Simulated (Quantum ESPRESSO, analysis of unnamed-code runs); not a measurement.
# Vibrations at VN3H in C (Fd-3m) from displaced atoms (Quantum ESPRESSO)

Aim: the highest vibrational modes at VN3H in C (Fd-3m), charge 0, from forces under small displacements. Model: a cell of 64 host atoms with 1 site emptied, 3 N put on sites of the host and 1 H added.

Program: Quantum ESPRESSO 7.5. Level of theory: Quantum ESPRESSO plane-wave DFT, PBE, GBRV 1.5 PBE potentials; relaxation and finite-displacement force constants of a defect supercell. Results are calculated unless marked as measured.

### Step 1. The starting structure

The cell holds 64 atoms: 60 C, 3 N and 1 H. Its edges and angles: a = 7.142 Å, b = 7.142 Å, c = 7.142 Å, α = 90.0°, β = 90.0°, γ = 90.0°. It derives from C. Nearest the centre at fractional (0.500, 0.500, 0.500): H64 at 0.43 Å, C60 at 1.54 Å, N16 at 1.55 Å, N23 at 1.56 Å, N38 at 1.56 Å, C59 at 2.50 Å, C57 at 2.52 Å, C12 at 2.52 Å.

The host's cell was relaxed beforehand at this level; the supercell's shortest repeat is 7.1 Å, and it is sampled at the zone centre.

### Step 2. Relaxation

Harmonic modes want a structure without forces; the start is slightly displaced and has no symmetry.

pw.in

```
&CONTROL
  calculation = 'relax'
  prefix = 'pwscf'
  outdir = './tmp'
  pseudo_dir = './pseudo'
  tprnfor = .true.
  disk_io = 'low'
  nstep = 90
  forc_conv_thr = 0.00047
  etot_conv_thr = 0.0001
/
&SYSTEM
  ibrav = 0
  nat = 64
  ntyp = 3
  ecutwfc = 45
  ecutrho = 360
  nbnd = 136
  occupations = 'smearing'
  smearing = 'fd'
  degauss = 0.00073499
  nosym = .true.
/
&ELECTRONS
  conv_thr = 6d-08
  electron_maxstep = 100
  mixing_beta = 0.5
/
&IONS
  ion_dynamics = 'bfgs'
/
ATOMIC_SPECIES
C     12.0110 c_pbe_v1.2.uspp.F.UPF
N     14.0070 n_pbe_v1.2.uspp.F.UPF
H      1.0080 h_pbe_v1.4.uspp.F.UPF
CELL_PARAMETERS angstrom
   7.1418918431    0.0000000000    0.0000000000
   0.0000000000    7.1418918431    0.0000000000
   0.0000000000    0.0000000000    7.1418918431
ATOMIC_POSITIONS crystal
C      0.0000025837    0.0006274504   -0.0005757673
C     -0.0018704956    0.2490450623    0.2479172608
C      0.2501263186    0.0028148324    0.2489662266
C      0.2486968266    0.2510288073    0.0007495640
C      0.1252213998    0.1230457530    0.1249385629
C      0.1264603341    0.3721767679    0.3740388770
C      0.3710068926    0.1222916047    0.3711318337
C      0.3745062419    0.3723380026    0.1255697321
C      0.0003292218   -0.0003926080    0.4947140903
C     -0.0011314080    0.2498981342    0.7502379810
C      0.2467862806   -0.0010034175    0.7479448322
C      0.2483012122    0.2522281882    0.4983039480
C      0.1249316952    0.1268574697    0.6237742734
C      0.1247653942    0.3752320061    0.8751339598
C      0.3724270350    0.1251599161    0.8778539149
N      0.3717505570    0.3768049476    0.6252506773
C     -0.0013472699    0.5042014425    0.0016009618
C     -0.0025188471    0.7501565052    0.2512112118
C      0.2496035040    0.5014343054    0.2498602947
C      0.2514014093    0.7530213057   -0.0014190825
C      0.1254266487    0.6240269226    0.1252672998
C      0.1225065545    0.8737833022    0.3745879328
N      0.3768876592    0.6274052913    0.3722202160
C      0.3733310255    0.8763586808    0.1208153529
C     -0.0009727882    0.4997956698    0.5026400882
C      0.0014479439    0.7493127589    0.7492258860
C      0.2494745186    0.5031998442    0.7491010261
C      0.2493621850    0.7507405371    0.4997463478
C      0.1245856471    0.6226601428    0.6249758016
C      0.1240683535    0.8774491993    0.8763716712
C      0.3749492916    0.6264037899    0.8742861775
C      0.3772097640    0.8749886594    0.6262252685
C      0.4972887578    0.0007281265   -0.0035457078
C      0.4957252315    0.2493605121    0.2481098966
C      0.7503445574    0.0047146261    0.2482531452
C      0.7486895414    0.2504314066    0.0010354678
C      0.6246294972    0.1245674879    0.1264753716
N      0.6260919536    0.3728289874    0.3748336968
C      0.8750741124    0.1227852830    0.3755457359
C      0.8731980479    0.3770416160    0.1254048211
C      0.5001875690   -0.0012413273    0.4997508857
C      0.4958041658    0.2476237232    0.7507620666
C      0.7455294050    0.0017781182    0.7463327018
C      0.7515893656    0.2482242162    0.5016361024
C      0.6252750347    0.1217722104    0.6276235669
C      0.6280279942    0.3748617910    0.8744246981
C      0.8746642340    0.1229519033    0.8773073440
C      0.8738597729    0.3748924856    0.6233338524
C      0.4986850688    0.4973164145    0.0026402024
C      0.4996763724    0.7520287096    0.2500279854
C      0.7485415555    0.4993138682    0.2488233558
C      0.7500167164    0.7492118331   -0.0006299207
C      0.6221046019    0.6233053945    0.1284739903
C      0.6235902197    0.8727861039    0.3757084810
C      0.8779556711    0.6219461363    0.3745620449
C      0.8736725102    0.8713013593    0.1265435547
C      0.4999507611    0.7501500482    0.7484199324
C      0.7509551758    0.4988673225    0.7496998627
C      0.7476723378    0.7474458390    0.5028049960
C      0.6239349362    0.6256126115    0.6249290305
C      0.6240734699    0.8739331378    0.8763233523
C      0.8743659923    0.6246819254    0.8750466716
C      0.8774710014    0.8764292662    0.6258035692
H      0.5344633401    0.5327444734    0.5376412824
K_POINTS gamma
```

On the command line:

```sh
> OMP_NUM_THREADS=1 mpirun -n 4 pw.x -in pw.in > pw.out
```

What it wrote:

```text
[shortened: banners, details of potentials and solvers, and blank lines are left out]
     gamma-point specific algorithms are used
     bravais-lattice index     =            0
     lattice parameter (alat)  =      13.4962  a.u.
     unit-cell volume          =    2458.3086 (a.u.)^3
     number of atoms/cell      =           64
     number of atomic types    =            3
     number of electrons       =       256.00
     number of Kohn-Sham states=          136
     kinetic-energy cutoff     =      45.0000  Ry
     charge density cutoff     =     360.0000  Ry
     scf convergence threshold =      6.0E-08
     mixing beta               =       0.5000
     number of iterations used =            8  plain     mixing
     energy convergence thresh.=      1.0E-04
     force convergence thresh. =      4.7E-04
     Exchange-correlation=  SLA  PW   PBX  PBC
                           (   1   4   3   4   0   0   0)
     nstep                     =           90
     crystal axes: (cart. coord. in units of alat)
               a(1) = (   1.000000   0.000000   0.000000 )
               a(2) = (   0.000000   1.000000   0.000000 )
               a(3) = (   0.000000   0.000000   1.000000 )
     PseudoPot. # 1 for C  read from file:
     c_pbe_v1.2.uspp.F.UPF
     Pseudo is Ultrasoft + core correction, Zval =  4.0
     PseudoPot. # 2 for N  read from file:
     n_pbe_v1.2.uspp.F.UPF
     Pseudo is Ultrasoft + core correction, Zval =  5.0
     PseudoPot. # 3 for H  read from file:
     h_pbe_v1.4.uspp.F.UPF
     Pseudo is Ultrasoft, Zval =  1.0
     atomic species   valence    mass     pseudopotential
     C                 4.00    12.01100     C ( 1.00)
     N                 5.00    14.00700     N ( 1.00)
     H                 1.00     1.00800     H ( 1.00)
     No symmetry found
     site n.     atom                  positions (alat units)
         1        C      tau(   1) = (   0.0000026   0.0006275  -0.0005758  )
         2        C      tau(   2) = (  -0.0018705   0.2490451   0.2479173  )
         3        C      tau(   3) = (   0.2501263   0.0028148   0.2489662  )
         4        C      tau(   4) = (   0.2486968   0.2510288   0.0007496  )
[...]
number of k points=     1  Fermi-Dirac smearing, width (Ry)=  0.0007
                       cart. coord. in units 2pi/alat
        k(    1) = (   0.0000000   0.0000000   0.0000000), wk =   2.0000000
     Dense  grid:   141621 G-vectors     FFT dimensions: (  81,  81,  81)
     Smooth grid:    50189 G-vectors     FFT dimensions: (  60,  60,  60)
     starting charge     255.9975, renormalised to     256.0000
     Self-consistent Calculation
     iteration #  1     ecut=    45.00 Ry     beta= 0.50
     total energy              =    -749.63209321 Ry
     estimated scf accuracy    <       3.85800457 Ry
     iteration #  2     ecut=    45.00 Ry     beta= 0.50
     total energy              =    -749.59912872 Ry
     estimated scf accuracy    <       0.57227001 Ry
     iteration #  3     ecut=    45.00 Ry     beta= 0.50
     total energy              =    -749.64275424 Ry
     estimated scf accuracy    <       0.01969183 Ry
[...]
estimated scf accuracy    <       0.00000724 Ry
     iteration #  8     ecut=    45.00 Ry     beta= 0.50
     total energy              =    -749.64851823 Ry
     estimated scf accuracy    <       0.00000034 Ry
     iteration #  9     ecut=    45.00 Ry     beta= 0.50
     total energy              =    -749.64851834 Ry
     estimated scf accuracy    <       0.00000014 Ry
     iteration # 10     ecut=    45.00 Ry     beta= 0.50
     End of self-consistent calculation
          k = 0.0000 0.0000 0.0000 (  6267 PWs)   bands (ev):
    -8.5035  -6.5319  -6.5208  -6.3171  -6.1871  -6.1322  -6.0119  -4.7595
    -4.7367  -4.2400  -4.0576  -4.0222  -4.0095  -3.9724  -3.9286  -3.9204
    -3.8748  -3.8274  -3.5012  -2.8542  -2.8370  -2.7883  -2.4388  -0.4734
    -0.4463  -0.3254  -0.2780  -0.1764  -0.1439   0.1887   0.2616   0.3227
[...]
the Fermi energy is    14.4467 ev
!    total energy              =    -749.64851838 Ry
     estimated scf accuracy    <       0.00000001 Ry
     smearing contrib. (-TS)   =       0.00000000 Ry
     internal energy E=F+TS    =    -749.64851838 Ry
     The total energy is F=E-TS. E is the sum of the following terms:
     one-electron contribution =     241.29774966 Ry
     hartree contribution      =      68.68138136 Ry
     xc contribution           =    -237.86018067 Ry
     ewald contribution        =    -821.76746873 Ry
     convergence has been achieved in  10 iterations
     Forces acting on atoms (cartesian axes, Ry/au):
     atom    1 type  1   force =    -0.00890547   -0.03230007    0.01753835
     atom    2 type  1   force =     0.01812386    0.00815058    0.02159684
     atom    3 type  1   force =    -0.02992614   -0.06001836   -0.01441417
     atom    4 type  1   force =    -0.00417732   -0.01656915   -0.00048179
[...]
Total force =     0.473489     Total SCF correction =     0.000177
     BFGS Geometry Optimization
     Energy error            =      2.2E-01 Ry
     Gradient error          =      1.1E-01 Ry/Bohr
     number of scf cycles    =   1
     number of bfgs steps    =   0
     energy             new  =    -749.6485183772 Ry
     new trust radius        =       0.1431633477 bohr
     new conv_thr            =       0.0000000600 Ry
ATOMIC_POSITIONS (crystal)
C               -0.0006572657       -0.0017658175        0.0007237335
C               -0.0005276111        0.2496489779        0.2495174748
C                0.2479089469       -0.0016322176        0.2478982110
C                0.2483873089        0.2498011194        0.0007138656
[...]
Self-consistent Calculation
[...]
k = 0.0000 0.0000 0.0000 (  6267 PWs)   bands (ev):
[...]
the Fermi energy is    14.5262 ev
!    total energy              =    -749.79451143 Ry
[...]
convergence has been achieved in   5 iterations
     Forces acting on atoms (cartesian axes, Ry/au):
[...]
Total force =     0.001173     Total SCF correction =     0.000023
[...]
number of scf cycles    =  11
     number of bfgs steps    =  10
     energy             old  =    -749.7945085429 Ry
     energy             new  =    -749.7945114311 Ry
     CASE: energy            _new < energy            _old
     new trust radius        =       0.0024439705 bohr
[...]
ATOMIC_POSITIONS (crystal)
[...]
Self-consistent Calculation
     iteration #  1     ecut=    45.00 Ry     beta= 0.50
     total energy              =    -749.79451320 Ry
     estimated scf accuracy    <       0.00000061 Ry
     iteration #  2     ecut=    45.00 Ry     beta= 0.50
     total energy              =    -749.79451325 Ry
     estimated scf accuracy    <       0.00000009 Ry
     iteration #  3     ecut=    45.00 Ry     beta= 0.50
     total energy              =    -749.79451326 Ry
     estimated scf accuracy    <       0.00000002 Ry
     iteration #  4     ecut=    45.00 Ry     beta= 0.50
     total energy              =    -749.79451326 Ry
     estimated scf accuracy    <          1.5E-09 Ry
     iteration #  5     ecut=    45.00 Ry     beta= 0.50
     End of self-consistent calculation
          k = 0.0000 0.0000 0.0000 (  6267 PWs)   bands (ev):
    -8.6492  -7.0445  -7.0440  -6.5650  -6.1659  -6.1658  -5.9287  -4.9860
    -4.9859  -4.3878  -4.0221  -4.0220  -3.9958  -3.9722  -3.9721  -3.8859
    -3.8258  -3.8257  -3.4948  -2.8804  -2.8658  -2.8657  -2.5102  -0.3769
    -0.3768  -0.3495  -0.2931  -0.2930  -0.2494   0.1297   0.1297   0.3121
[...]
the Fermi energy is    14.5260 ev
!    total energy              =    -749.79451326 Ry
     estimated scf accuracy    <          2.3E-10 Ry
     smearing contrib. (-TS)   =       0.00000000 Ry
     internal energy E=F+TS    =    -749.79451326 Ry
     The total energy is F=E-TS. E is the sum of the following terms:
     one-electron contribution =     234.70667009 Ry
     hartree contribution      =      71.71324730 Ry
     xc contribution           =    -238.14376718 Ry
     ewald contribution        =    -818.07066347 Ry
     convergence has been achieved in   5 iterations
     Forces acting on atoms (cartesian axes, Ry/au):
     atom    1 type  1   force =     0.00009137    0.00008505    0.00009541
     atom    2 type  1   force =    -0.00004333   -0.00006508   -0.00001884
     atom    3 type  1   force =    -0.00002791   -0.00006663   -0.00004998
     atom    4 type  1   force =    -0.00005096   -0.00006519   -0.00003740
[...]
Total force =     0.000897     Total SCF correction =     0.000021
     Energy error            =      1.8E-06 Ry
     Gradient error          =      3.3E-04 Ry/Bohr
     bfgs converged in  12 scf cycles and  11 bfgs steps
     (criteria: energy <  1.0E-04 Ry, force <  4.7E-04 Ry/Bohr)
     End of BFGS Geometry Optimization
     Final energy             =    -749.7945132582 Ry
Begin final coordinates
ATOMIC_POSITIONS (crystal)
C               -0.0009446323       -0.0004242944       -0.0003894541
C                0.0012598862        0.2501866892        0.2502207701
C                0.2496633788        0.0017761712        0.2502247956
C                0.2496729091        0.2501859554        0.0018151563
[...]
End final coordinates
   JOB DONE.
```

Run time: 83 s. Hardware: 4 MPI ranks of Arm Neoverse V1, shared host; peak memory 0.48 GiB.

The steps of the relaxation:

```
step  energy less that of the first step (eV)
   0                                   0.0000
   1                                  -1.5248
   2                                  -1.8807
   3                                  -1.9654
   4                                  -1.9803
   5                                  -1.9843
   6                                  -1.9856
   7                                  -1.9861
   8                                  -1.9862
   9                                  -1.9863
  10                                  -1.9863
  11                                  -1.9864
```

The atoms that moved most (Å):

```
atom      dx      dy      dz  length
 N16  -0.067  -0.099   0.083   0.146
 N23  -0.103   0.068  -0.066   0.140
 N38   0.073  -0.071  -0.085   0.133
 H64   0.075   0.089   0.057   0.129
 C60   0.057   0.049   0.054   0.093
  C7   0.042   0.039   0.045   0.073
 C34   0.065   0.010   0.019   0.068
 C27   0.002  -0.063   0.002   0.063
```

First to last step the energy falls by 1.986 eV; the largest move, 0.15 Å, is that of N16.

### Step 3. Displaced atoms

Forces at +u and −u give one row of force constants by a central difference; the threshold is tighter, since small differences of forces are read.

5 atoms, those nearest to the centre (N16, N23, N38, C60 and H64) are moved by ±0.015 Å along x, y and z, one at a time: 30 runs. The first:

pw.in

```
&CONTROL
  calculation = 'scf'
  prefix = 'pwscf'
  outdir = './tmp'
  pseudo_dir = './pseudo'
  tprnfor = .true.
  disk_io = 'low'
/
&SYSTEM
  ibrav = 0
  nat = 64
  ntyp = 3
  ecutwfc = 45
  ecutrho = 360
  nbnd = 136
  occupations = 'smearing'
  smearing = 'fd'
  degauss = 0.00073499
  nosym = .true.
/
&ELECTRONS
  conv_thr = 1d-09
  electron_maxstep = 100
  mixing_beta = 0.5
  startingpot = 'file'
  startingwfc = 'file'
/
ATOMIC_SPECIES
C     12.0110 c_pbe_v1.2.uspp.F.UPF
N     14.0070 n_pbe_v1.2.uspp.F.UPF
H      1.0080 h_pbe_v1.4.uspp.F.UPF
CELL_PARAMETERS angstrom
   7.1418918431    0.0000000000    0.0000000000
   0.0000000000    7.1418918431    0.0000000000
   0.0000000000    0.0000000000    7.1418918431
ATOMIC_POSITIONS crystal
C     -0.0009446323   -0.0004242944   -0.0003894541
C      0.0012598862    0.2501866892    0.2502207701
[... 13 atom lines left out ...]
N      0.3644928929    0.3628999408    0.6369254974
[... 6 atom lines left out ...]
N      0.3624211191    0.6368684761    0.3629851311
[... 10 atom lines left out ...]
C      0.5048137328    0.2507746755    0.2508011230
[... 3 atom lines left out ...]
N      0.6363649009    0.3629376994    0.3629511152
[... 21 atom lines left out ...]
C      0.6319455343    0.6324135393    0.6325440344
[... 3 atom lines left out ...]
H      0.5449289301    0.5451588928    0.5456878123
K_POINTS gamma
```

What it wrote:

```text
[shortened: banners, details of potentials and solvers, and blank lines are left out]
[banner, memory and clock lines left out]
     gamma-point specific algorithms are used
     bravais-lattice index     =            0
     lattice parameter (alat)  =      13.4962  a.u.
     unit-cell volume          =    2458.3086 (a.u.)^3
     number of atoms/cell      =           64
     number of atomic types    =            3
     number of electrons       =       256.00
     number of Kohn-Sham states=          136
     kinetic-energy cutoff     =      45.0000  Ry
     charge density cutoff     =     360.0000  Ry
     scf convergence threshold =      1.0E-09
     mixing beta               =       0.5000
     number of iterations used =            8  plain     mixing
     Exchange-correlation=  SLA  PW   PBX  PBC
                           (   1   4   3   4   0   0   0)
     crystal axes: (cart. coord. in units of alat)
               a(1) = (   1.000000   0.000000   0.000000 )
[...]
The initial density is read from file :
     ./tmp/pwscf.save/charge-density
     Self-consistent Calculation
     iteration #  1     ecut=    45.00 Ry     beta= 0.50
     total energy              =    -749.79050563 Ry
     estimated scf accuracy    <       0.01567507 Ry
     iteration #  2     ecut=    45.00 Ry     beta= 0.50
[...]
total energy              =    -749.79419688 Ry
     estimated scf accuracy    <          4.8E-09 Ry
     iteration #  9     ecut=    45.00 Ry     beta= 0.50
[...]
k = 0.0000 0.0000 0.0000 (  6267 PWs)   bands (ev):
    -8.6471  -7.0450  -7.0324  -6.5616  -6.1659  -6.1656  -5.9295  -4.9867
[...]
the Fermi energy is    14.5262 ev
!    total energy              =    -749.79419688 Ry
     estimated scf accuracy    <          9.8E-10 Ry
[...]
convergence has been achieved in   9 iterations
     Forces acting on atoms (cartesian axes, Ry/au):
     atom    1 type  1   force =     0.00006830    0.00011458    0.00006307
[...]
Total force =     0.025963     Total SCF correction =     0.000073
```

Elapsed: 10 s, on 4 MPI ranks; peak memory 0.39 GiB.

Force on H64 when it is itself moved (eV/Å):

```
move       Fx       Fy       Fz
  −x   0.2393   0.1555   0.1397
  +x  -0.2454  -0.1488  -0.1638
  −y   0.1462   0.2492   0.1399
  +y  -0.1581  -0.2369  -0.1641
  −z   0.1459   0.1554   0.2327
  +z  -0.1577  -0.1486  -0.2511
```

The 30 runs took 4.8 min together.

### Step 4. The modes

The force constants among the moved atoms are symmetrised, corrected on the diagonal by the sum over all atoms, weighted by the masses and diagonalised.

Frequencies (cm⁻¹): 661, 661, 697, 855, 918, 925, 925, 942, 942, 950, 974, 975, 1329, 1330, 3248.

The highest, neighbours within 1.3 cm⁻¹ together:

```
mode (cm⁻¹)  modes  mostly on  share
       3248      1        H64   0.93
       1330      2        H64   0.83
        974      2        C60   0.67
        950      1  3 N atoms   0.96
        942      2  3 N atoms   0.99
        925      2  3 N atoms   0.83
        918      1  3 N atoms   1.00
        855      1        C60   0.85
```

With one mass changed (modes that lie mostly on that atom and can be followed):

```
atom  new mass (u)  mode (cm⁻¹)  with the new mass (cm⁻¹)  old over new
 H64         2.014         3248                      2386         1.361
 H64         2.014         1330                      1096         1.214
 H64         2.014         1329                      1095         1.213
```

### Step 5. Outcome

```
atoms displaced      : 5
highest modes        : 3248, 1330 (2 modes), 974 (2 modes), 950 cm⁻¹
highest mode lies on : H64, share 0.93
```

The highest mode lies at 3248 cm⁻¹, with a share of 0.93 on H64. In the relaxed cell the nearest neighbours of H64 are C60 at 1.08 Å, N16 at 1.95 Å and N38 at 1.96 Å. A mass of 2.01 u on H64 moves the 3248 cm⁻¹ mode to 2386 cm⁻¹, a ratio of 1.361 against 1.414 for the atom alone on a fixed wall. The host's spectrum isn't part of this session; modes inside it are discrete here only because the other atoms are held. The runs told in this session's steps took 6.2 min of wall time together, on 4 MPI ranks. Limits: harmonic modes at zero temperature, one cell at the zone centre, and PBE's own bond lengths, which move frequencies by a few per cent; hydrogen in a bridge or a short hydrogen bond is strongly anharmonic, and modes on the outer displaced atoms depend on the cut.

[Logs are printed without paths, hosts, clocks, repeated set-up lines and the standing remarks that a program may print on its own settings, such as how far it seeks lower states.]

[Hosts, paths, dates, database ids (printed as entryN), source tags and the programs' standing remarks are cut or masked in the printed files.]
